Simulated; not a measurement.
Some values are withheld and marked by numbers in brackets.

**1T-FeClBr monolayer in a perpendicular field**

The cell holds 3 atoms: 1 Br, 1 Fe and 1 Cl. Its edges and angles: a = 3.581 Å, b = 3.581 Å, c = 20.915 Å, α = 90.0°, β = 90.0°, γ = 120.0°. Vacuum lies along c.

| Property | Result |
| --- | --- |
| method | plane-wave DFT, PBE-D3(BJ), built-in PAW (and 1 further level or step) |
| program | unnamed code |
| settings of one run | cutoff 420 eV, 18×18×1 k-mesh, smearing width 0.02585 eV, collinear spin, 1 layers, stack 1T-FeClBr monolayer, starting moments 0.17 3.45 0.15 μB |
| cost | 4 runs, 4.3 min in all on 2 threads of Intel Xeon 6975P-C (Granite Rapids), shared host (the runs of this entry) |
| notes | The program’s warnings: dispersion switch in reach and xc potential rough in thin density. There is no gap over 0.03 eV, with or without the field. For an open d or f shell that can be the fault of a semilocal functional without a Hubbard term. Spin-orbit coupling is left out. |
| gap without field | none |
| work function, upper face | 5.39 eV |
| step between the vacuum levels | [1] |
| equivalent conductor thickness, atoms held | 4.44 Å |

Fill in the bracketed values.

[1] step between the vacuum levels (1T-FeClBr monolayer): 0.270 eV. The two faces differ: the vacuum level above lies 0.27 eV higher than the one below.

[Hosts, paths, dates, database ids (printed as entryN), source tags and the programs' standing remarks are cut or masked in the printed files.]

[Maps of the electrostatic potential energy from the program leave out the sawtooth potential of an applied field or a dipole correction, so their vacuum need not be flat; planar profiles and work functions include it.]
